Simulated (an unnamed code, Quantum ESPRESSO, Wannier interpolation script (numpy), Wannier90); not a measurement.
# free-standing square Rh monolayer, spacing 3.069 A: anisotropy of the anomalous Hall effect, part 2 of 2

Aim: see how the Hall vector of free-standing square Rh monolayer, spacing 3.069 A follows the direction of the moments.

unnamed code; PBE, plane waves, spinors with spin–orbit coupling; Wannier interpolation.

So far. Step 4 (Berry-phase sums): On the meshes from coarse to fine the spin Hall component z:xy at 300 K reads 0.545, 0.538 and 0.538 (hbar/e) e²/h. The last step changes it by under 1 %, so at the Fermi energy the sum has settled for this model. Step 5 (The state with spin–orbit coupling, the unnamed code): The run ends ferromagnetic, in the typed pattern.

### 7. Berry-phase sums

Level of this step: Wannier interpolation of PBE plane-wave DFT on spinors with spin-orbit coupling, norm-conserving fully relativistic potentials; rigid bands, intrinsic parts; majority spin along the axis (Wannier interpolation script (numpy)).

The script again builds its own model from the overlaps and sums it.

berry.in reads:

```
seed = w
model = projections
fermi_energy = -2.23118
temperature = 300
threads = 2
electrons = 9
moments = 1.355 0.000 -0.000
meshes = 55 55 1  115 115 1  170 170 1
reduce_mesh = true
outer_window = -5.45 35.70
frozen_window = -5.45 0.77
subspace_iterations = 15
spread_steps = 150
start = atomic
l_leaves_out = 2  # p shells of the metals
broadening = 0.1
plane = -0.5 -0.5 -0.0  1 0 0  0 1 0
plane_points = 61
node_window = 0.2
node_mesh = 14
tight_binding_limit = true
bands_file = bands.tsv
path = 0 0 0  0 0.5 0  0.5 0.5 0  0 0 0
check_window = 1.5
```

The run is started by

```sh
> python berry.py berry.in
```

The program printed:

```text
Wannier interpolation of Berry-phase quantities

 bands 158, functions 18, k-points 25 (5 5 1), neighbours 6
 states in the outer window: 119 to 148; frozen: 10 to 14
 subspace: Omega_I = 15.7046 A^2 after 15 iterations; least singular value of the projections 1.16e-01; spread descent 150 steps; share on the trial orbitals 0.9360
 total spread 20.2367 A^2
   n      centre (A)                     spread (A^2)
   1    0.0100    0.0273    7.8788     1.3680
   2    0.0009   -0.0036    6.1076     1.3760
   3   -0.0099   -0.0263    6.0917     1.3854
   4   -0.0007    0.0032    7.8958     1.3783
   5    0.5027    0.5035    6.9988     1.2178
   6   -0.5033   -0.5040    6.9991     1.2193
[...]
sums are averaged over 8 operations of the point group (4 with time reversal)
 Fermi level of the model for 9 electrons at 300 K: -2.2253 eV (+6 meV from the typed one)

 bands on the path within 1.5 eV of the Fermi level: miss against the run's own, r.m.s. 8.2 meV, largest 71 meV (685 levels)
 model ready after 6 s

 anomalous Hall conductivity at the Fermi level (S/cm)
   mesh            T = 0: yz          zx          xy    |  T: yz          zx          xy       seconds   points summed
   55   55    1          0.9         0.0         0.0  |         0.8         0.0         0.0       1.6      3025
  115  115    1          1.0         0.0         0.0  |         0.7         0.0         0.0       1.5      3600
  170  170    1          0.9         0.0         0.0  |         0.7         0.0         0.0       2.7      8100
 mesh 55 55 1: spin Hall z:xy x:yz y:zx     448.4       5.3       0.8; orbital     614.7    -235.7    -244.5; Nernst  -0.025   0.000   0.000
 mesh 115 115 1: spin Hall z:xy x:yz y:zx     421.7       5.3      -0.8; orbital     600.8    -235.7    -248.3; Nernst  -0.023   0.000   0.000
 mesh 170 170 1: spin Hall z:xy x:yz y:zx     422.0       5.3      -0.6; orbital     598.8    -235.7    -247.5; Nernst  -0.024   0.000   0.000
 without the off-diagonal position elements, mesh 115 115 1, at T:        -3.0         0.0         0.0
 largest part removed by the averaging on the shifted mesh 55 55 1 (noise of model and mesh): ahc 1, shc 2, ohc 2

 at the Fermi level, T = 300 K: states below 9.000, density of states 4.181 /eV a cell
 anomalous Nernst conductivity yz zx xy (A/(m K)):    -0.024     0.000     0.000
 plasma energies xx yy zz (eV):    2.801    2.600    0.000
 spin moment of the model (muB):    1.654    0.000    0.000
 orbital moment about the atoms (muB):   0.5700   0.0000   0.0000
 spin Hall conductivity ((hbar/e) S/cm); rows current, columns field
   x         0.0        0.0        0.0
             0.0        0.0        5.3
             0.0       -0.3        0.0
   y         0.0        0.0        0.1
             0.0        0.0        0.0
            -0.6        0.0        0.0
   z         0.0      422.0        0.0
           -42.6        0.0        0.0
             0.0        0.0        0.0
 orbital (atom-centred) Hall conductivity ((hbar/e) S/cm); rows current, columns field
   x         0.0        0.0        0.0
             0.0        0.0     -235.7
             0.0      275.5        0.0
   y         0.0        0.0      236.6
             0.0        0.0        0.0
          -247.5        0.0        0.0
   z         0.0      598.8        0.0
          -591.1        0.0        0.0
             0.0        0.0        0.0
[...]
curvature map on 61 x 61 points: largest |Omega| x y z (A^2)        0.9        0.8        3.0

 touching points of neighbouring bands within 0.2 eV: 16 found (0 s; the search isn't exhaustive)
    k (fractional)              lower band  E-EF (eV)  Chern number
  -0.1337   0.4989   0.0000        9       0.162 line or unresolved
   0.4356   0.0000   0.0000        8       0.032 line or unresolved
  -0.3518  -0.3456   0.0000        9       0.117 line or unresolved
  -0.1910  -0.2787   0.0000       10      -0.078 line or unresolved
  -0.4356   0.0001   0.0000        8       0.032 line or unresolved
   0.1737  -0.3367   0.0000        9      -0.007 line or unresolved
   0.1736   0.3371   0.0000        9      -0.006 line or unresolved
   0.1757   0.2365   0.0000       10      -0.061 line or unresolved
  -0.1737  -0.3369   0.0000        9      -0.006 line or unresolved
  -0.1736   0.3370   0.0000        9      -0.006 line or unresolved
   0.0000  -0.3961   0.0000        8       0.039 line or unresolved
   0.1757  -0.2365   0.0000       10      -0.061 line or unresolved
  -0.1758   0.2365   0.0000       10      -0.061 line or unresolved
   0.3518  -0.3457   0.0000        9       0.117 line or unresolved
   0.0000   0.3961   0.0000        8       0.039 line or unresolved
  -0.3518   0.3457   0.0000        9       0.117 line or unresolved

 done after 15 s
```

It took 15 s on 2 threads of Intel Xeon at 2.70GHz, shared host; peak memory 0.32 GiB.

The model follows the run's bands within 1.5 eV of the Fermi energy to 8.2 meV r.m.s. and 71 meV at worst, inside the 50 and 400 meV that were set as limits.

The magnetic point group allows no Hall current in the plane, so the Hall and Nernst sums vanish at every filling.

### 8. The runs together

| run | Hall conductance, xy (e²/h) | Nernst conductance, xy (nA/K) | miss along the path near the Fermi energy, r.m.s. (eV) |
| --- | --- | --- | --- |
| spin along (0.00, 0.00, 1.00) | 1.38 | 1.66 | 0.00841 |
| spin along (1.00, 0.00, 0.00) | 0 | 0 | 0.00825 |

### 9. What came out

```
Hall conductance, xy, spin along (0.00, 0.00, 1.00) : 1.38 e²/h
Hall conductance, xy, spin along (1.00, 0.00, 0.00) : 0 e²/h
```

The sheet's Hall conductance is 1.38 e²/h with the spin along the normal and 0 e²/h with it in the plane, where the symmetry of this direction forbids it at every filling. The key l_leaves_out is set in some of the runs alone, so the orbital Hall values in their logs rest on different operators. Some of the Wannier steps also ran the program's own minimisation, which isn't used in the sums. The free energy is lowest for spin along (1.00, 0.00, 0.00), by 1.8 meV a cell; on these meshes that difference is a rough guide at best. Only the intrinsic part is computed; wherever there are carriers, scattering adds side-jump and skew parts of either sign. The typed magnetic state was kept; it was not shown to be the lowest, and a real sample may order otherwise. The atoms were not relaxed.

[Logs and program files are shortened in this print: banners, set-up blocks, solver, clock and traceback lines can be left out without a mark of their own.]

[Logs are printed without paths, hosts, clocks, repeated set-up lines and the standing remarks that a program may print on its own settings, such as how far it seeks lower states.]

[Hosts, paths, dates, database ids (printed as entryN), source tags and the programs' standing remarks are cut or masked in the printed files.]

[Where a cell is said to come from a database of computed structures, the database is the Materials Project.]

[Lattice constants of own cells that a recipe calls measured were typed without a cited source.]

[This study's Quantum ESPRESSO runs used version 7.5.]
